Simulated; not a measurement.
### Relaxing graphene/h-GaN/graphene sandwich (62 atoms)

The cell holds 62 atoms: 48 C, 7 Ga and 7 N. Its edges and angles: a = 8.507 Å, b = 8.507 Å, c = 22.960 Å, α = 90.0°, β = 90.0°, γ = 120.0°. It derives from C and GaN. 12 cells of graphene (a = 2.46 A, strained -0.17 %) and 7 cells of h-GaN (a = 3.21 A, +0.17 %) on one hexagonal cell, twist 49.11 deg; facing atoms 3.5, 3.46 A apart; 16 A of vacuum; displaced by a Gaussian of 0.01 A; then relaxed. Regions: layer 1, 24 atoms (24 C); layer 2, 14 atoms (7 Ga and 7 N); layer 3, 24 atoms (24 C). Vacuum lies along c.

- method: Kohn-Sham DFT, PBE+D4, PAW (set soft_2), plane waves
- program: unnamed code
- settings of one run: cutoff 420 eV, 2×2×1 k-mesh, Gaussian occupations, smearing width 0.025 eV
- cost: 2 runs, 4 min in all on 4 threads of Arm Neoverse V2, shared host (the runs of this entry)
- notes: The program’s warnings: xc potential rough in thin density.
- energy change in the relaxation: -5.6 meV/atom
- r.m.s. displacement: 0.085 Å
- largest displacement: 0.129 Å
- free energy per atom: -664.9159 eV/atom
- r.m.s. force component: 0.00422 eV/Å
- potential in mid-vacuum, over the Fermi level: 4.249 eV
- wall time of the 2 DFT runs: 4 min

Relaxation lowers the energy by 5.6 meV/atom and moves atoms by 0.085 Å r.m.s. By the final cutoffs no bond was broken or made. First to last step the energy falls by 0.347 eV; the largest move, 0.13 Å, is that of C55.

[Hosts, paths, dates, database ids (printed as entryN), source tags and the programs' standing remarks are cut or masked in the printed files.]
